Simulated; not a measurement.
# AlN/LiF: band offsets and transmission through a thin layer, part 3 of 5

Is the second crystal in AlN/LiF a barrier for electrons, for holes, or both? The lead is AlN rock salt(001) and the layer set into it LiF rock salt(001), on a common net of side 2.878 Å (+0.0 % and +0.0 % against typed lattice constants near PBE's). Layer spacings come from each crystal relaxed along the normal on that net, and the joins take the mean spacing. The first steps treat the bulk crystals alone.

PBE DFT, plane waves, PAW files (the session's first sound run).

So far, slowest decay in the lead, at its filling level (Å⁻¹): step 6 (T(E) of the stack, stack AlN 9 / LiF 1, barrier thickness …) 0.316.

The structure was built from a prototype and need not be the compound's stable phase.

**7. Transmission through the layer, stack AlN 9 / LiF 3, barrier thickness 6.1 Å**

Level of this step: PBE DFT, plane waves, PAW files; ballistic transmission by layer matching, the first crystal as both leads.

System of this step: AlN (9) / LiF (3). The cell holds 24 atoms: 9 N, 9 Al, 3 F and 3 Li. Cell: a = 2.878 Å, b = 2.878 Å, c = 24.419 Å, α = 90.0°, β = 90.0°, γ = 90.0°. Regions: 0: AlN, 18 atoms (9 N and 9 Al); 1: LiF, 6 atoms (3 F and 3 Li). The structure's axis is c.

A thicker layer on the same net, with the same lead.

input.yaml

```yaml
crystal:
  lattice:
    - [2.878, 0.0, 0.0]
    - [0.0, 2.878, 0.0]
    - [0.0, 0.0, 24.418969633]
  atoms:
    - { symbol: "N", position: [0.0, 0.0, 0.0] }
    - { symbol: Al, position: [0.5, 0.5, 0.0] }
    - { symbol: "N", position: [0.5, 0.5, 0.0833546793] }
    - { symbol: Al, position: [0.0, 0.0, 0.0833546793] }
    - { symbol: "N", position: [0.0, 0.0, 0.1667093586] }
    - { symbol: Al, position: [0.5, 0.5, 0.1667093586] }
    - { symbol: "N", position: [0.5, 0.5, 0.250064038] }
    - { symbol: Al, position: [0.0, 0.0, 0.250064038] }
    - { symbol: "N", position: [0.0, 0.0, 0.3334187173] }
    - { symbol: Al, position: [0.5, 0.5, 0.3334187173] }
    - { symbol: "N", position: [0.5, 0.5, 0.4167733966] }
    - { symbol: Al, position: [0.0, 0.0, 0.4167733966] }
    - { symbol: "N", position: [0.0, 0.0, 0.5001280759] }
    - { symbol: Al, position: [0.5, 0.5, 0.5001280759] }
    - { symbol: "N", position: [0.5, 0.5, 0.5834827552] }
    - { symbol: Al, position: [0.0, 0.0, 0.5834827552] }
    - { symbol: "N", position: [0.0, 0.0, 0.6668374346] }
    - { symbol: Al, position: [0.5, 0.5, 0.6668374346] }
    - { symbol: F, position: [0.5, 0.5, 0.7501494219] }
    - { symbol: Li, position: [0.0, 0.0, 0.7501494219] }
    - { symbol: F, position: [0.0, 0.0, 0.8334187173] }
    - { symbol: Li, position: [0.5, 0.5, 0.8334187173] }
    - { symbol: F, position: [0.5, 0.5, 0.9166880127] }
    - { symbol: Li, position: [0.0, 0.0, 0.9166880127] }
kpoints:
  mp_grid: { grid: [8, 8, 1] }
scf:
  occupations: { method: fixed }
  max_iter: 120
hamiltonian:
  xc: pbe
output:
  eigenvalues: true
  transmission:
    leads: [[8, 10]]
    kpoints: [[0.0, 0.0], [0.5, 0.5]]
    e_range: [-1.5, 6.4]
    de: 0.1
  write_potential: true
  write_density: true
  volumetric_format: npy
  elf: true
```

The run is started by

```console
$ dft run input.yaml --threads 4 --pin off --max-ram 10240MiB --backend cpu --events-out ev --progress --plain --runs-dir out
```

Numbers of over 12 decimals in the logs are rounded to 6 here.

The program printed:

```text
[...]
Crystal: 24 atoms, lattice volume = 202.259 Å³
Basis set: ecut = 420 eV, 3973 PW (Γ)
Bands: 75, of which v1, the nominal top of the filled ones, is band 51 counted from 1 (50 counted from 0)
Symmetry: 16 space group operations
[...]
k-points: 15 of 64
[...]
SCF iter   1: F=—  HF=-11362.943676 eV  |F-HF|=—  |Δ(HF+E_count)|=         —  Δρ=2.61e-3  dr2=5.69e-2  ethr=1.77e-3  ⟨swp⟩=5.7  Hψ=4198  notcnv=0  defer=317
[...]
SCF iter   8: F=-11362.931335 eV  HF=-11362.931335 eV  |F-HF|=1.54e-8  |Δ(HF+E_count)|=  1.66e-10  Δρ=3.89e-6  dr2=2.34e-8  ethr=9.80e-11  ⟨swp⟩=22.3  Hψ=8303  notcnv=0
SCF 1 converged in 8 iterations: F = -11362.931335 eV  dr2 = 2.34e-8
[...]
transmission: 11 of 76 steps passed
transmission: 19 of 76 steps passed
[...]
transmission: 76 of 76 steps passed
SCF converged after 8 iterations
Free energy (F): -11362.931335 eV
[...]
Internal energy: -11362.931335 eV  (E = F + TS)
E sigma→0 (E₀):  -11362.931335 eV
Fermi energy:    9.753406 eV
[...]
--- Band table (eV; the first three rows and the last of 15) ---
  k-point 0: bands = [... 47 lower, 9.5146, 9.5823, 9.7534, 9.7534, 13.4655, 14.4376, 14.5441, 15.0121, ... 20 higher]
  k-point 1: bands = [... 47 lower, 9.4864, 9.4986, 9.5796, 9.7153, 13.7270, 14.9053, 14.9083, 15.3871, ... 20 higher]
  k-point 2: bands = [... 47 lower, 9.1323, 9.1730, 9.4147, 9.5686, 14.2003, 15.1237, 15.6942, 16.0644, ... 20 higher]
  k-point 14: bands = [... 47 lower, 6.9146, 6.9651, 7.6108, 7.6330, 14.0852, 14.2194, 14.5767, 15.0510, ... 20 higher]
--- Transmission ---
  basis      : 69 plane waves across, 38 finite elements along
  points     : 2, as listed
[...]
channels       : 0.000000e0 a spin
[...]
slowest decay  : 0.3163 /Å at (0.0000, 0.0000)
  junction   : crystal 0 to crystal 0, 8.46 to 30.85 Å
    transmission   : 0.000000e0 a spin
[...]
```

Wall time 14 s (4 threads of AMD EPYC 7R43, shared host); peak memory 0.77 GiB; 48 s of CPU time.

This step gave:

```yaml
free_energy: -11362.9313 eV
fermi_energy: 9.753 eV
gap_on_the_k_mesh: 3.712 eV
potential_step_in_the_lower_lead: 0.2 meV
```

One spin. Transmission, mean over the listed wavevectors against energy, zero at the highest filled level on the SCF mesh:

| energy (eV) | transmission, mean over the listed wavevectors |
| --- | --- |
| -1.50 | 9.5e-5 |
| -1.20 | 9.2e-5 |
| -1.00 | 8.8e-5 |
| -0.70 | 7.8e-5 |
| -0.40 | 5.9e-5 |
| -0.10 | 2.8e-5 |
| 0.00 | 1.4e-5 |
| 0.10 | 0 |
| 0.40 | 0 |
| 0.70 | 0 |
| 1.00 | 0 |
| 1.20 | 0 |
| 1.50 | 0 |
| 1.80 | 0 |
| 2.00 | 0 |
| 2.30 | 0 |
| 2.60 | 0 |
| 2.90 | 0 |
| 3.10 | 0 |
| 3.40 | 0 |
| 3.70 | 0 |
| 3.90 | 0 |
| 4.20 | 0 |
| 4.50 | 0 |
| 4.80 | 0.489 |
| 5.00 | 0.0792 |
| 5.30 | 0.0839 |
| 5.50 | 0.494 |
| 5.60 | 0.433 |
| 5.90 | 0.318 |
| 6.10 | 0.291 |
| 6.40 | 0.296 |

Valence density in the ca plane at fractional y = 0.000, with atoms of N and Al and Li and F within 0.2 Å of it. It is the smooth field of the valence electrons, not physical close to the nuclei.

Ten steps, logarithmic in the rise over the least value, from '0' (0 e/Å³) to '9' (11 e/Å³), each cell a mean:
```
75310012467753200023577531586125897315862257
53211112345542111112455421131013564201321235
32111111123321111111233210000001221000000123
21111211112211112111122110000000000000000012
21111211122211112111222210000000110000000112
43211111234432111112344320010002443100100134
64310012356653210123566531464124785213641246
75310002467763200024677632697226997316973357
```
Columns run along c (16.0 Å, from fractional 0.34 to 1.00 of the cell), rows up along a (2.9 Å). Atoms in or near the plane, at fractional coordinates: N at (0.00, 0.00), Al at (0.42, 0.00), N at (0.50, 0.00), Al at (0.58, 0.00), N at (0.67, 0.00), Li at (0.75, 0.00), F at (0.83, 0.00), Li at (0.92, 0.00).

ELF in the ca plane at fractional y = 0.000, with atoms of N and Al and Li and F within 0.2 Å of it. It is the smooth field of the valence electrons, not physical close to the nuclei.

Ten even steps from '0' (0.11 × 1e-1) to '9' (9.83 × 1e-1), each cell a mean:
```
68720004774587300047855871496048778504961586
76410002577774100025778761010026777300100478
53111111245531111111455520000002443100000245
21001110012210011100122210000000000000000012
32011110123320011101234310000001221000000123
75211111367753111113677640000014665200000367
77510003776786200036877861253037777501630587
48720005872388300048722771698148657606971584
```
Columns run along c (16.0 Å, from fractional 0.34 to 1.00 of the cell), rows up along a (2.9 Å). Atoms in or near the plane, at fractional coordinates: N at (0.00, 0.00), Al at (0.42, 0.00), N at (0.50, 0.00), Al at (0.58, 0.00), N at (0.67, 0.00), Li at (0.75, 0.00), F at (0.83, 0.00), Li at (0.92, 0.00).

Electrostatic potential energy in the ca plane at fractional y = 0.000, with atoms of N and Al and Li and F within 0.2 Å of it. With pseudopotentials it is smooth inside the atoms' cores, unlike the true potential.

Ten even steps from '0' (-39 eV) to '9' (11 eV), each cell a mean:
```
17867867840068678768500598534896104985348971
79976668986699766689966999877999668998779997
99998889999999988899999999999999999999999999
99999999999999999999999999999999999999999999
99999999999999999999999999999999999999999999
99987679998899876789988999988999989999889999
38866767962389767679722799656898326996568983
06868877830058678768400498423795003984237960
```
Columns run along c (16.0 Å, from fractional 0.34 to 1.00 of the cell; values clipped at the 3rd and 97th percentile), rows up along a (2.9 Å). Atoms in or near the plane, at fractional coordinates: N at (0.00, 0.00), Al at (0.42, 0.00), N at (0.50, 0.00), Al at (0.58, 0.00), N at (0.67, 0.00), Li at (0.75, 0.00), F at (0.83, 0.00), Li at (0.92, 0.00).

At the listed wavevectors the lead's channels close after +0.00 eV and open again at +4.60 eV (grid energies). At +4.80 eV, 0.2 eV over the upper of these grid energies, the mean transmission is 0.49, and at -0.20 eV it is 4.0e-5. In the worse lead the potential repeats within 0.2 meV, which the program lets pass.

**8. Transmission through the layer, stack AlN 9 / LiF 4, barrier thickness 8.13 Å**

System of this step: AlN (9) / LiF (4). The cell holds 26 atoms: 9 N, 9 Al, 4 F and 4 Li. Cell: a = 2.878 Å, b = 2.878 Å, c = 26.530 Å, α = 86.9°, β = 86.9°, γ = 90.0°. Regions: 0: AlN, 18 atoms (9 N and 9 Al); 1: LiF, 8 atoms (4 F and 4 Li). The structure's axis is c.

A thicker layer on the same net, with the same lead.

input.yaml

```yaml
crystal:
  lattice:
    - [2.878, 0.0, 0.0]
    - [0.0, 2.878, 0.0]
    - [1.439, 1.439, 26.4523200281]
  atoms:
    - { symbol: "N", position: [0.0, 0.0, 0.0] }
    - { symbol: Al, position: [0.5, 0.5, 0.0] }
    - { symbol: "N", position: [0.4615263353, 0.4615263353, 0.0769473294] }
    - { symbol: Al, position: [-0.0384736647, -0.0384736647, 0.0769473294] }
    - { symbol: "N", position: [-0.0769473294, -0.0769473294, 0.1538946588] }
    - { symbol: Al, position: [0.4230526706, 0.4230526706, 0.1538946588] }
    - { symbol: "N", position: [0.3845790059, 0.3845790059, 0.2308419883] }
    - { symbol: Al, position: [-0.1154209941, -0.1154209941, 0.2308419883] }
    - { symbol: "N", position: [-0.1538946588, -0.1538946588, 0.3077893177] }
    - { symbol: Al, position: [0.3461053412, 0.3461053412, 0.3077893177] }
    - { symbol: "N", position: [0.3076316765, 0.3076316765, 0.3847366471] }
    - { symbol: Al, position: [-0.1923683235, -0.1923683235, 0.3847366471] }
    - { symbol: "N", position: [-0.2308419883, -0.2308419883, 0.4616839765] }
    - { symbol: Al, position: [0.2691580117, 0.2691580117, 0.4616839765] }
    - { symbol: "N", position: [0.230684347, 0.230684347, 0.5386313059] }
    - { symbol: Al, position: [-0.269315653, -0.269315653, 0.5386313059] }
    - { symbol: "N", position: [-0.3077893177, -0.3077893177, 0.6155786354] }
    - { symbol: Al, position: [0.1922106823, 0.1922106823, 0.6155786354] }
    - { symbol: F, position: [0.1537567228, 0.1537567228, 0.6924865545] }
    - { symbol: Li, position: [-0.3462432772, -0.3462432772, 0.6924865545] }
    - { symbol: F, position: [-0.3846775316, -0.3846775316, 0.7693550633] }
    - { symbol: Li, position: [0.1153224684, 0.1153224684, 0.7693550633] }
    - { symbol: F, position: [0.076888214, 0.076888214, 0.8462235721] }
    - { symbol: Li, position: [-0.423111786, -0.423111786, 0.8462235721] }
    - { symbol: F, position: [-0.4615460404, -0.4615460404, 0.9230920809] }
    - { symbol: Li, position: [0.0384539596, 0.0384539596, 0.9230920809] }
kpoints:
  mp_grid: { grid: [8, 8, 1] }
scf:
  occupations: { method: fixed }
  max_iter: 120
hamiltonian:
  xc: pbe
output:
  eigenvalues: true
  transmission:
    leads: [[8, 10]]
    kpoints: [[0.0, 0.0], [0.5, 0.5]]
    e_range: [-1.5, 6.4]
    de: 0.1
  write_potential: true
  write_density: true
  volumetric_format: npy
```

The program printed:

```text
[...]
k-point 20: bands = [... 52 lower, 6.6631, 6.7141, 7.3605, 7.3801, 13.8276, 13.9763, 14.3259, 14.7948, ... 22 higher]
--- Transmission ---
  basis      : 69 plane waves across, 39 finite elements along
  points     : 2, as listed
[...]
channels       : 0.000000e0 a spin
[...]
slowest decay  : 0.3117 /Å at (0.0000, 0.0000)
  junction   : crystal 0 to crystal 0, 8.46 to 32.88 Å
    transmission   : 0.000000e0 a spin
[...]
[key lines of the parts left out:]
SCF converged after 8 iterations
Free energy (F): -12379.104282 eV
Fermi energy:    9.502244 eV
```

Elapsed: 17 s, on 4 threads; peak memory 0.91 GiB.

At the listed wavevectors the lead's channels close after +0.00 eV and open again at +4.60 eV (grid energies). At +4.80 eV, 0.2 eV over the upper of these grid energies, the mean transmission is 0.016, and at -0.20 eV it is 1.6e-6. In the worse lead the potential repeats within 0.2 meV, which the program lets pass.

**9. Transmission through the layer, stack AlN 9 / LiF 6, barrier thickness 12.2 Å**

System of this step: AlN (9) / LiF (6). The cell holds 30 atoms: 9 N, 9 Al, 6 F and 6 Li. Its edges and angles: a = 2.878 Å, b = 2.878 Å, c = 30.587 Å, α = 87.3°, β = 87.3°, γ = 90.0°. Regions: 0: AlN, 18 atoms (9 N and 9 Al); 1: LiF, 12 atoms (6 F and 6 Li). The structure's axis is c.

A thicker layer on the same net, with the same lead.

input.yaml

```yaml
crystal:
  lattice:
    - [2.878, 0.0, 0.0]
    - [0.0, 2.878, 0.0]
    - [1.439, 1.439, 30.5190208182]
  atoms:
    - { symbol: "N", position: [0.0, 0.0, 0.0] }
    - { symbol: Al, position: [0.5, 0.5, 0.0] }
    - { symbol: "N", position: [0.4666530031, 0.4666530031, 0.0666939937] }
    - { symbol: Al, position: [-0.0333469969, -0.0333469969, 0.0666939937] }
    - { symbol: "N", position: [-0.0666939937, -0.0666939937, 0.1333879875] }
    - { symbol: Al, position: [0.4333060063, 0.4333060063, 0.1333879875] }
    - { symbol: "N", position: [0.3999590094, 0.3999590094, 0.2000819812] }
    - { symbol: Al, position: [-0.1000409906, -0.1000409906, 0.2000819812] }
    - { symbol: "N", position: [-0.1333879875, -0.1333879875, 0.2667759749] }
    - { symbol: Al, position: [0.3666120125, 0.3666120125, 0.2667759749] }
    - { symbol: "N", position: [0.3332650157, 0.3332650157, 0.3334699687] }
    - { symbol: Al, position: [-0.1667349843, -0.1667349843, 0.3334699687] }
    - { symbol: "N", position: [-0.2000819812, -0.2000819812, 0.4001639624] }
    - { symbol: Al, position: [0.2999180188, 0.2999180188, 0.4001639624] }
    - { symbol: "N", position: [0.2665710219, 0.2665710219, 0.4668579561] }
    - { symbol: Al, position: [-0.2334289781, -0.2334289781, 0.4668579561] }
    - { symbol: "N", position: [-0.2667759749, -0.2667759749, 0.5335519498] }
    - { symbol: Al, position: [0.2332240251, 0.2332240251, 0.5335519498] }
    - { symbol: F, position: [0.1998941076, 0.1998941076, 0.6002117847] }
    - { symbol: Li, position: [-0.3001058924, -0.3001058924, 0.6002117847] }
    - { symbol: F, position: [-0.3334187304, -0.3334187304, 0.6668374608] }
    - { symbol: Li, position: [0.1665812696, 0.1665812696, 0.6668374608] }
    - { symbol: F, position: [0.1332684316, 0.1332684316, 0.7334631369] }
    - { symbol: Li, position: [-0.3667315684, -0.3667315684, 0.7334631369] }
    - { symbol: F, position: [-0.4000444065, -0.4000444065, 0.800088813] }
    - { symbol: Li, position: [0.0999555935, 0.0999555935, 0.800088813] }
    - { symbol: F, position: [0.0666427555, 0.0666427555, 0.866714489] }
    - { symbol: Li, position: [-0.4333572445, -0.4333572445, 0.866714489] }
    - { symbol: F, position: [-0.4666700825, -0.4666700825, 0.9333401651] }
    - { symbol: Li, position: [0.0333299175, 0.0333299175, 0.9333401651] }
kpoints:
  mp_grid: { grid: [8, 8, 1] }
scf:
  occupations: { method: fixed }
  max_iter: 120
hamiltonian:
  xc: pbe
output:
  eigenvalues: true
  dos: { projected: true, e_range: [-5, 7], de: 0.05 }
  transmission:
    leads: [[8, 10]]
    kpoints: [[0.0, 0.0], [0.5, 0.5]]
    e_range: [-1.5, 6.4]
    de: 0.1
  write_potential: true
  write_density: true
  volumetric_format: npy
checkpoint:
  write: b6.run
  compress: false
  write_wavefunctions: false
```

The program printed:

```text
[...]
Crystal: 30 atoms, lattice volume = 252.786 Å³
Basis set: ecut = 420 eV, 4929 PW (Γ)
Bands: 96, of which v1, the nominal top of the filled ones, is band 66 counted from 1 (65 counted from 0)
Symmetry: 4 space group operations
k-points: 21 of 64
[...]
k-point 20: bands = [... 62 lower, 6.2599, 6.3110, 6.9578, 6.9775, 13.4251, 13.5741, 13.9226, 14.3920, ... 26 higher]
--- Transmission ---
  basis      : 69 plane waves across, 45 finite elements along
  points     : 2, as listed
[...]
channels       : 0.000000e0 a spin
[...]
slowest decay  : 0.3068 /Å at (0.0000, 0.0000)
  junction   : crystal 0 to crystal 0, 8.46 to 36.95 Å
    transmission   : 0.000000e0 a spin
[...]
[key lines of the parts left out:]
SCF converged after 8 iterations
Free energy (F): -14411.446321 eV
Fermi energy:    9.099107 eV
```

The job ended after 26 s (4 threads; peak memory 1.1 GiB).

At the listed wavevectors the lead's channels close after +0.00 eV and open again at +4.60 eV (grid energies). At +4.80 eV, 0.2 eV over the upper of these grid energies, the mean transmission is 0.026, and at -0.20 eV it is 2.6e-9. In the worse lead the potential repeats within 0.7 meV, which the program lets pass.

**10. The series together**

Times are for 4 threads of AMD EPYC 7R43, shared host. The series side by side:

| no. | barrier thickness (Å) | potential step in the lower lead (meV) | time | memory (GiB) |
| --- | --- | --- | --- | --- |
| 1 | 2.03 | 0.8 | 8.8 s | 0.63 |
| 2 | 6.1 | 0.2 | 14 s | 0.77 |
| 3 | 8.13 | 0.2 | 17 s | 0.91 |
| 4 | 12.2 | 0.7 | 26 s | 1.1 |

The runs together. The transmission, mean over the listed wavevectors by energy, zero at the highest filled level on the SCF mesh:

| energy (eV) | 2.03 | 6.1 | 8.13 | 12.2 |
| --- | --- | --- | --- | --- |
| -1.50 | 0.113 | 9.5e-5 | 2.7e-6 | 2.2e-9 |
| -1.20 | 0.104 | 9.2e-5 | 2.8e-6 | 2.5e-9 |
| -0.90 | 0.0893 | 8.6e-5 | 2.7e-6 | 2.9e-9 |
| -0.60 | 0.0691 | 7.3e-5 | 2.5e-6 | 3.2e-9 |
| -0.20 | 0.0330 | 4.0e-5 | 1.6e-6 | 2.6e-9 |
| 0.00 | 0.0103 | 1.4e-5 | 6.0e-7 | 1.1e-9 |
| 0.10 | 0 | 0 | 0 | 0 |
| 0.40 | 0 | 0 | 0 | 0 |
| 0.70 | 0 | 0 | 0 | 0 |
| 1.00 | 0 | 0 | 0 | 0 |
| 1.30 | 0 | 0 | 0 | 0 |
| 1.70 | 0 | 0 | 0 | 0 |
| 2.00 | 0 | 0 | 0 | 0 |
| 2.30 | 0 | 0 | 0 | 0 |
| 2.60 | 0 | 0 | 0 | 0 |
| 2.90 | 0 | 0 | 0 | 0 |
| 3.20 | 0 | 0 | 0 | 0 |
| 3.60 | 0 | 0 | 0 | 0 |
| 3.90 | 0 | 0 | 0 | 0 |
| 4.20 | 0 | 0 | 0 | 0 |
| 4.50 | 0 | 0 | 0 | 0 |
| 4.60 | 0.576 | 0.00817 | 0.00710 | 0.380 |
| 4.80 | 0.496 | 0.489 | 0.0157 | 0.0259 |
| 5.10 | 0.403 | 0.0636 | 0.135 | 0.0847 |
| 5.50 | 0.757 | 0.494 | 0.149 | 0.151 |
| 5.80 | 0.628 | 0.344 | 0.433 | 0.486 |
| 6.10 | 0.525 | 0.291 | 0.473 | 0.366 |
| 6.40 | 0.441 | 0.296 | 0.312 | 0.257 |

**11. Aligning the bands**

This step: Band offsets by the line-up of averaged potentials, PBE DFT, plane waves, PAW files.

The middles of both crystals in the thickest stack are taken as bulk-like. The averaged potential there ties each bulk run's band edges to one scale.

align.yaml

```yaml
offset:
  left: { bulk: { run: AlN.run }, window: [6.615, 10.686], period: 2.0354 }
  right: { bulk: { run: LiF.run }, window: [21.877, 25.943], period: 2.0334 }
  interface: { run: b6.run, axis: 3 }
```

The run is started by

```console
$ dft align-bands align.yaml -- --threads 4 --pin off
```

The program printed:

```text
valence offset -5.806 eV, conduction offset -1.418 eV (right less left)
  left: levels by pbe on the potential of pbe; from 6.62 to 10.69 Å its average varies by 0.0005 eV and climbs by +0.0001; the bulk's density to 0.00 %
  right: levels by pbe on the potential of pbe; from 21.88 to 25.94 Å its average varies by 0.0059 eV and climbs by -0.0056; the bulk's density to 0.00 %
  line-up +1.9028 eV
```

It took 0.21 s on 4 threads.

This step gave:

```yaml
valence_band_offset: -5.806 eV
conduction_band_offset: -1.418 eV
line_up_of_the_mean_potentials: 1.903 eV
climb_of_the_potential_across_the_left_window: 1.19e-4 eV
climb_of_the_potential_across_the_right_window: -0.005577 eV
```

The valence offset is -5.81 eV. Inside the windows the averaged potential varies by 0.0059 eV at most, within the program's limit of 0.03 eV. By hand: the valence edge lies +6.784 eV from the mean potential in the first crystal and -0.925 eV in the second, and the means differ by +1.903 eV across the join, so the offset is (-0.925) − (+6.784) + (+1.903) = -5.806 eV.

**12. The alignment as a diagram**

This step: Band alignment, PBE DFT, plane waves, PAW files.

No new run: the edges on one scale.

The band alignment (eV, zero at the valence edge of the left side):

|  | conduction bottom | valence top |
| --- | --- | --- |
| AlN (PBE) | 4.43 | 0.00 |
| LiF (PBE) | 3.02 | -5.81 |

[end of part 3 of 5]

[Logs are printed without paths, hosts, clocks, repeated set-up lines and the standing remarks that a program may print on its own settings, such as how far it seeks lower states.]

[Hosts, paths, dates, database ids (printed as entryN), source tags and the programs' standing remarks are cut or masked in the printed files.]
